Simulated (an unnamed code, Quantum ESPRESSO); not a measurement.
**SrBe (Pm-3m): from the cell to the phonon bands**

Aim: the phonon dispersion of SrBe (Pm-3m), checked by a second program.

Method: DFT LDA, scalar-relativistic, plane waves, PseudoDojo norm-conserving pseudopotentials, in Quantum ESPRESSO 7.5.

The structure was built from a prototype and need not be the compound's stable phase.

## 1. Starting point

The structure is cubic, space group Pm-3m (No. 221). Conventional cell: a = 3.690 Å, b = 3.690 Å, c = 3.690 Å, α = 90.00°, β = 90.00°, γ = 90.00°. Sr has 8 Be at 3.20 Å nearest. Be has 8 Sr at 3.20 Å nearest. Farther neighbours are not listed.

As a file:

```
Sr Be
1.0
     3.68962    0.00000    0.00000
     0.00000    3.68962    0.00000
     0.00000    0.00000    3.68962
Sr Be
1 1
Direct
  0.50000 0.50000 0.50000
  0.00000 0.00000 0.00000
```

## 2. A first look

Before anything dear is run, a loose run with smearing shows whether this is a metal and how far the cell is from rest.

The input, probe.in:

```
&CONTROL
  calculation = 'scf'
  prefix      = 'x'
  outdir      = './tmp'
  pseudo_dir  = './pseudo'
  tprnfor     = .true.
  tstress     = .true.
  verbosity   = 'high'
/
&SYSTEM
  ibrav       = 1
  celldm(1)   = 6.9723713
  nat         = 2
  ntyp        = 2
  ecutwfc     = 88.0
  occupations = 'smearing'
  smearing    = 'gaussian'
  degauss     = 0.01
/
&ELECTRONS
  conv_thr         = 1.0d-07
  mixing_beta      = 0.7
  electron_maxstep = 100
/
ATOMIC_SPECIES
 Sr     87.6200  Sr.upf
 Be      9.0122  Be.upf
ATOMIC_POSITIONS crystal
 Sr     0.500000000   0.500000000   0.500000000
 Be     0.000000000   0.000000000   0.000000000
K_POINTS automatic
 6 6 6 0 0 0
```

On the command line:

```sh
$ OMP_NUM_THREADS=1 mpirun -n 4 pw.x -nk 4 -in probe.in > probe.out
```

What it wrote:

```text
[banners, grids, parts of the stress and lines that vanish by symmetry left out]
Program PWSCF v.7.5
     bravais-lattice index     =            1
     lattice parameter (alat)  =       6.9724  a.u.
[...]
kinetic-energy cutoff     =      88.0000  Ry
     charge density cutoff     =     352.0000  Ry
     scf convergence threshold =      1.0E-07
[...]
Exchange-correlation= SLA  PW   NOGX NOGC
                           (   1   4   0   0   0   0   0)
[...]
48 Sym. Ops., with inversion, found
[...]
(     0          1          0      )
                  (     0          0          1      )
[...]
(  0.0000000  1.0000000  0.0000000 )
                  (  0.0000000  0.0000000  1.0000000 )
[...]
(     0         -1          0      )
                  (     0          0          1      )
[...]
(  0.0000000 -1.0000000  0.0000000 )
[...]
(     0          0          1      )
                  (     1          0          0      )
[...]
( -1.0000000  0.0000000  0.0000000 )
                  (  0.0000000  1.0000000  0.0000000 )
[...]
number of k points=    20  Gaussian smearing, width (Ry)=  0.0100
[...]
End of self-consistent calculation
[...]
the Fermi energy is     6.4024 ev
!    total energy              =     -96.12078214 Ry
[...]
convergence has been achieved in   5 iterations
[...]
atom    1 type  1   force =     0.00000000    0.00000000    0.00000000
     atom    2 type  2   force =     0.00000000    0.00000000    0.00000000
[...]
Total force =     0.000000     Total SCF correction =     0.000000
[...]
total   stress  (Ry/bohr**3)                   (kbar)     P=      -11.47
[...]
XML data file, charge density, pseudopotentials, collected wavefunctions

   JOB DONE.
```

Run time: 4.7 s. Hardware: 4 MPI ranks of Intel Xeon Platinum 8259CL at 2.50GHz (Skylake/Cascade Lake), shared host; 18 s of CPU time.

Read from the output:

| Property | Result |
| --- | --- |
| volume per atom | 25.11 Å³ |
| pressure | -1.147 GPa |
| gap on the k-mesh | 0 eV |

No gap opens on this mesh, so smearing is kept; the start stands at -1.1 GPa.

## 3. Relaxation

The relaxation runs at a cutoff a fifth above that of the response, since stress converges more slowly with the basis than frequencies do. Forces and stress are brought to rest with tight thresholds.

The input, relax.in:

```
&CONTROL
  calculation   = 'vc-relax'
  prefix        = 'x'
  outdir        = './tmp'
  pseudo_dir    = './pseudo'
  tprnfor       = .true.
  tstress       = .true.
  forc_conv_thr = 2.0d-05
  etot_conv_thr = 1.0d-07
  nstep         = 40
/
&SYSTEM
  ibrav       = 1
  celldm(1)   = 6.9723713
  nat         = 2
  ntyp        = 2
  ecutwfc     = 106
  occupations = 'smearing'
  smearing    = 'mp'
  degauss     = 0.02
/
&ELECTRONS
  conv_thr         = 1.0d-11
  mixing_beta      = 0.7
  electron_maxstep = 100
/
&IONS
/
&CELL
  press_conv_thr = 0.2
/
ATOMIC_SPECIES
 Sr     87.6200  Sr.upf
 Be      9.0122  Be.upf
ATOMIC_POSITIONS crystal
 Sr     0.500000000   0.500000000   0.500000000
 Be     0.000000000   0.000000000   0.000000000
K_POINTS automatic
 10 10 10 0 0 0
```

On the command line:

```sh
$ OMP_NUM_THREADS=1 mpirun -n 4 pw.x -nk 4 -in relax.in > relax.out
```

What it wrote:

```text
[banners, grids, parts of the stress and lines that vanish by symmetry left out]
[banner, memory and clock lines left out]
Program PWSCF v.7.5

[...]
kinetic-energy cutoff     =     106.0000  Ry
     charge density cutoff     =     424.0000  Ry
     scf convergence threshold =      1.0E-11
[...]
energy convergence thresh.=      1.0E-07
     force convergence thresh. =      2.0E-05
     press convergence thresh. =      2.0E-01
     Exchange-correlation= SLA  PW   NOGX NOGC
                           (   1   4   0   0   0   0   0)
[...]
48 Sym. Ops., with inversion, found
[...]
number of k points=    56  Methfessel-Paxton smearing, width (Ry)=  0.0200
[...]
End of self-consistent calculation
[...]
the Fermi energy is     6.4437 ev
!    total energy              =     -96.11932769 Ry
[...]
convergence has been achieved in   8 iterations
[...]
atom    1 type  1   force =     0.00000000    0.00000000    0.00000000
     atom    2 type  2   force =     0.00000000    0.00000000    0.00000000
     Total force =     0.000000     Total SCF correction =     0.000000
[...]
total   stress  (Ry/bohr**3)                   (kbar)     P=      -10.55
[...]
number of bfgs steps    =   0
[...]
CELL_PARAMETERS (alat=  6.97237130)
[...]
ATOMIC_POSITIONS (crystal)
Sr               0.5000000000        0.5000000000        0.5000000000
Be               0.0000000000        0.0000000000        0.0000000000
[...]
New effective cutoffs (rho, wfc):  425.43  106.37
[...]
End of self-consistent calculation
[...]
the Fermi energy is     6.4893 ev
!    total energy              =     -96.11944824 Ry
[...]
convergence has been achieved in   5 iterations
[...]
atom    1 type  1   force =     0.00000000    0.00000000    0.00000000
     atom    2 type  2   force =     0.00000000    0.00000000    0.00000000
     Total force =     0.000000     Total SCF correction =     0.000000
[...]
total   stress  (Ry/bohr**3)                   (kbar)     P=       -8.93
[...]
number of bfgs steps    =   1
[...]
WARNING: bfgs curvature condition failed, Theta= 0.949
[...]
CELL_PARAMETERS (alat=  6.97237130)
[...]
ATOMIC_POSITIONS (crystal)
Sr               0.5000000000        0.5000000000        0.5000000000
Be               0.0000000000        0.0000000000        0.0000000000
[...]
New effective cutoffs (rho, wfc):  427.73  106.94
[...]
End of self-consistent calculation
[...]
the Fermi energy is     6.5583 ev
!    total energy              =     -96.11959011 Ry
[...]
convergence has been achieved in   8 iterations
[...]
atom    1 type  1   force =     0.00000000    0.00000000    0.00000000
     atom    2 type  2   force =     0.00000000    0.00000000    0.00000000
     Total force =     0.000000     Total SCF correction =     0.000000
[...]
total   stress  (Ry/bohr**3)                   (kbar)     P=       -6.41
[...]
number of bfgs steps    =   2
[...]
CELL_PARAMETERS (alat=  6.97237130)
[...]
ATOMIC_POSITIONS (crystal)
[...]
New effective cutoffs (rho, wfc):  431.22  107.81
[...]
End of self-consistent calculation
[...]
the Fermi energy is     6.6631 ev
!    total energy              =     -96.11971321 Ry
[...]
convergence has been achieved in   8 iterations
[...]
atom    1 type  1   force =     0.00000000    0.00000000    0.00000000
     atom    2 type  2   force =     0.00000000    0.00000000    0.00000000
     Total force =     0.000000     Total SCF correction =     0.000000
[...]
total   stress  (Ry/bohr**3)                   (kbar)     P=       -2.49
[...]
number of bfgs steps    =   3
[...]
CELL_PARAMETERS (alat=  6.97237130)
[...]
ATOMIC_POSITIONS (crystal)
[...]
New effective cutoffs (rho, wfc):  433.43  108.37
[...]
End of self-consistent calculation
[...]
the Fermi energy is     6.7296 ev
!    total energy              =     -96.11973412 Ry
[...]
convergence has been achieved in   8 iterations
[...]
atom    1 type  1   force =     0.00000000    0.00000000    0.00000000
     atom    2 type  2   force =     0.00000000    0.00000000    0.00000000
     Total force =     0.000000     Total SCF correction =     0.000000
[...]
total   stress  (Ry/bohr**3)                   (kbar)     P=        0.07
[...]
number of bfgs steps    =   4
[...]
CELL_PARAMETERS (alat=  6.97237130)
[...]
ATOMIC_POSITIONS (crystal)
[...]
New effective cutoffs (rho, wfc):  433.37  108.35
[...]
End of self-consistent calculation
[...]
the Fermi energy is     6.7278 ev
!    total energy              =     -96.11973413 Ry
[...]
convergence has been achieved in   5 iterations
[...]
atom    1 type  1   force =     0.00000000    0.00000000    0.00000000
     atom    2 type  2   force =     0.00000000    0.00000000    0.00000000
     Total force =     0.000000     Total SCF correction =     0.000000
[...]
total   stress  (Ry/bohr**3)                   (kbar)     P=       -0.00
[...]
bfgs converged in   6 scf cycles and   5 bfgs steps
[...]
End of BFGS Geometry Optimization
     Final enthalpy           =     -96.1197341318 Ry
     File ./tmp/x.bfgs deleted, as requested
[...]
CELL_PARAMETERS (alat=  6.97237130)
[...]
ATOMIC_POSITIONS (crystal)
Sr               0.5000000000        0.5000000000        0.5000000000
Be               0.0000000000        0.0000000000        0.0000000000
[...]
Final scf calculation at the relaxed structure.
[...]
kinetic-energy cutoff     =     106.0000  Ry
     charge density cutoff     =     424.0000  Ry
     scf convergence threshold =      1.0E-13
[...]
press convergence thresh. =      2.0E-01
     Exchange-correlation= SLA  PW   NOGX NOGC
                           (   1   4   0   0   0   0   0)
[...]
48 Sym. Ops., with inversion, found
[...]
number of k points=    56  Methfessel-Paxton smearing, width (Ry)=  0.0200
[...]
c_bands:  1 eigenvalues not converged
     c_bands:  1 eigenvalues not converged
     c_bands:  1 eigenvalues not converged
     c_bands:  1 eigenvalues not converged
     c_bands:  1 eigenvalues not converged
     c_bands:  1 eigenvalues not converged
[...]
End of self-consistent calculation
[...]
the Fermi energy is     6.7278 ev
!    total energy              =     -96.11973060 Ry
[...]
convergence has been achieved in   9 iterations
[...]
atom    1 type  1   force =     0.00000000    0.00000000    0.00000000
     atom    2 type  2   force =     0.00000000    0.00000000    0.00000000
     Total force =     0.000000     Total SCF correction =     0.000000
[...]
total   stress  (Ry/bohr**3)                   (kbar)     P=        0.01
[...]
XML data file, charge density, pseudopotentials, collected wavefunctions
```

The job ended after 82 s (4 MPI ranks; 5.4 min of CPU time).

Relaxation path:

```
step  energy less that of the first step (eV)  largest force (eV/Å)  pressure (GPa)  volume (Å³)
   1                                   0.0000                0.0000           -1.06        50.23
   2                                  -0.0016                0.0000           -0.89        49.96
   3                                  -0.0036                0.0000           -0.64        49.56
   4                                  -0.0052                0.0000           -0.25        48.96
   5                                  -0.0055                0.0000            0.01        48.58
   6                                  -0.0055                0.0000            0.00        48.59
   7                                  -0.0055                0.0000            0.00        48.59
```

```
conventional cell, symmetrised  before  after  change
                         a (Å)   3.690  3.649  -1.1 %
                         b (Å)   3.690  3.649  -1.1 %
                         c (Å)   3.690  3.649  -1.1 %
              volume (Å³/atom)   25.11  24.30  -3.3 %
```

Final coordinates:

```
CELL_PARAMETERS angstrom
3.64910 0.00000 0.00000
0.00000 3.64910 0.00000
0.00000 0.00000 3.64910
ATOMIC_POSITIONS crystal
Sr 0.50000 0.50000 0.50000
Be 0.00000 0.00000 0.00000
```

The last row of the table of steps is pw.x's closing run on a basis chosen anew for the final cell, so its energy can jump.

This step gave:

```yaml
volume_per_atom: 24.30 Å³
pressure: 0.001 GPa
```

The volume changes by -3.3 % from the cell with which this run began.

## 4. Self-consistent run for the response

The response is built on this ground state, so it is converged far tighter than an energy would need. Smearing stays on, as the first look found no gap above 0.3 eV.

The input, scf.in:

```
&CONTROL
  calculation = 'scf'
  prefix      = 'x'
  outdir      = './tmp'
  pseudo_dir  = './pseudo'
  tprnfor     = .true.
  tstress     = .true.
/
&SYSTEM
  ibrav       = 1
  celldm(1)   = 6.89579752
  nat         = 2
  ntyp        = 2
  ecutwfc     = 88.0
  occupations = 'smearing'
  smearing    = 'mp'
  degauss     = 0.02
/
&ELECTRONS
  conv_thr         = 1.0d-12
  mixing_beta      = 0.7
  electron_maxstep = 100
/
ATOMIC_SPECIES
 Sr     87.6200  Sr.upf
 Be      9.0122  Be.upf
ATOMIC_POSITIONS crystal
 Sr     0.500000000   0.500000000   0.500000000
 Be     0.000000000   0.000000000   0.000000000
K_POINTS automatic
 10 10 10 0 0 0
```

On the command line:

```sh
$ OMP_NUM_THREADS=1 mpirun -n 4 pw.x -nk 4 -in scf.in > scf.out
```

What it wrote:

```text
[banners, grids, parts of the stress and lines that vanish by symmetry left out]
[banner, memory and clock lines left out]
Program PWSCF v.7.5

[...]
kinetic-energy cutoff     =      88.0000  Ry
     charge density cutoff     =     352.0000  Ry
     scf convergence threshold =      1.0E-12
[...]
Exchange-correlation= SLA  PW   NOGX NOGC
                           (   1   4   0   0   0   0   0)
[...]
48 Sym. Ops., with inversion, found
[...]
number of k points=    56  Methfessel-Paxton smearing, width (Ry)=  0.0200
[...]
End of self-consistent calculation
[...]
the Fermi energy is     6.7279 ev
!    total energy              =     -96.11971233 Ry
[...]
convergence has been achieved in  10 iterations
[...]
atom    1 type  1   force =     0.00000000    0.00000000    0.00000000
     atom    2 type  2   force =     0.00000000    0.00000000    0.00000000
     Total force =     0.000000     Total SCF correction =     0.000000
[...]
total   stress  (Ry/bohr**3)                   (kbar)     P=       -0.05
[...]
XML data file, charge density, pseudopotentials, collected wavefunctions
```

Wall time 16 s (4 MPI ranks); 63 s of CPU time.

Read from the output:

* pressure: -0.005 GPa

The cell stands at -0.005 GPa, close enough for phonons.

## 5. Levels on a dense mesh

The coupling is a sum over pairs of states at the Fermi level and needs a much denser mesh than the density does.

scf_fit.in, as its differences from scf.in of step 4:

```diff
@@ -17,5 +17,6 @@
   degauss     = 0.02
+  la2F        = .true.
 /
 &ELECTRONS
-  conv_thr         = 1.0d-12
+  conv_thr         = 1.0d-10
   mixing_beta      = 0.7
@@ -30,2 +31,2 @@
 K_POINTS automatic
- 10 10 10 0 0 0
+ 20 20 20 0 0 0
```

On the command line:

```sh
$ OMP_NUM_THREADS=1 mpirun -n 4 pw.x -nk 4 -in scf_fit.in > scf_fit.out
```

What it wrote:

```text
[banners, grids, parts of the stress and lines that vanish by symmetry left out]
[banner, memory and clock lines left out]
Program PWSCF v.7.5

[...]
kinetic-energy cutoff     =      88.0000  Ry
     charge density cutoff     =     352.0000  Ry
     scf convergence threshold =      1.0E-10
[...]
Exchange-correlation= SLA  PW   NOGX NOGC
                           (   1   4   0   0   0   0   0)
[...]
48 Sym. Ops., with inversion, found
[...]
number of k points=   286  Methfessel-Paxton smearing, width (Ry)=  0.0200
[...]
End of self-consistent calculation
[...]
the Fermi energy is     6.7670 ev
!    total energy              =     -96.11995766 Ry
[...]
convergence has been achieved in   7 iterations
[...]
atom    1 type  1   force =     0.00000000    0.00000000    0.00000000
     atom    2 type  2   force =     0.00000000    0.00000000    0.00000000
     Total force =     0.000000     Total SCF correction =     0.000000
[...]
total   stress  (Ry/bohr**3)                   (kbar)     P=       -1.15
[...]
XML data file, charge density, pseudopotentials, collected wavefunctions
```

Elapsed: 55 s, on 4 MPI ranks; 3.6 min of CPU time.

Read from the output:

| Item | Value |
| --- | --- |
| pressure | -0.1150 GPa |

## 6. Ground state

The run on the dense mesh left its levels for the electron-phonon sums; ph.x needs the ground state on the coarse mesh, so pw.x runs once more in the same folder.

scf.in is that of step 4.

On the command line:

```sh
$ OMP_NUM_THREADS=1 mpirun -n 4 pw.x -nk 4 -in scf.in > scf.out
```

What it wrote:

```text
[banners, grids, parts of the stress and lines that vanish by symmetry left out]
[banner, memory and clock lines left out]
Program PWSCF v.7.5

[...]
kinetic-energy cutoff     =      88.0000  Ry
     charge density cutoff     =     352.0000  Ry
     scf convergence threshold =      1.0E-12
[...]
Exchange-correlation= SLA  PW   NOGX NOGC
                           (   1   4   0   0   0   0   0)
[...]
48 Sym. Ops., with inversion, found
[...]
number of k points=    56  Methfessel-Paxton smearing, width (Ry)=  0.0200
[...]
End of self-consistent calculation
[...]
the Fermi energy is     6.7279 ev
!    total energy              =     -96.11971233 Ry
[...]
convergence has been achieved in  10 iterations
[...]
atom    1 type  1   force =     0.00000000    0.00000000    0.00000000
     atom    2 type  2   force =     0.00000000    0.00000000    0.00000000
     Total force =     0.000000     Total SCF correction =     0.000000
[...]
total   stress  (Ry/bohr**3)                   (kbar)     P=       -0.05
[...]
XML data file, charge density, pseudopotentials, collected wavefunctions
```

Run time: 16 s. Hardware: 4 MPI ranks.

This step gave:

| Item | Value |
| --- | --- |
| pressure | -0.005 GPa |

[end of part 1 of 4]

[Host names and launcher messages were left out of these logs when they were recorded.]

[Logs are printed without paths, hosts, clocks, repeated set-up lines and the standing remarks that a program may print on its own settings, such as how far it seeks lower states.]

[Hosts, paths, dates, database ids (printed as entryN), source tags and the programs' standing remarks are cut or masked in the printed files.]
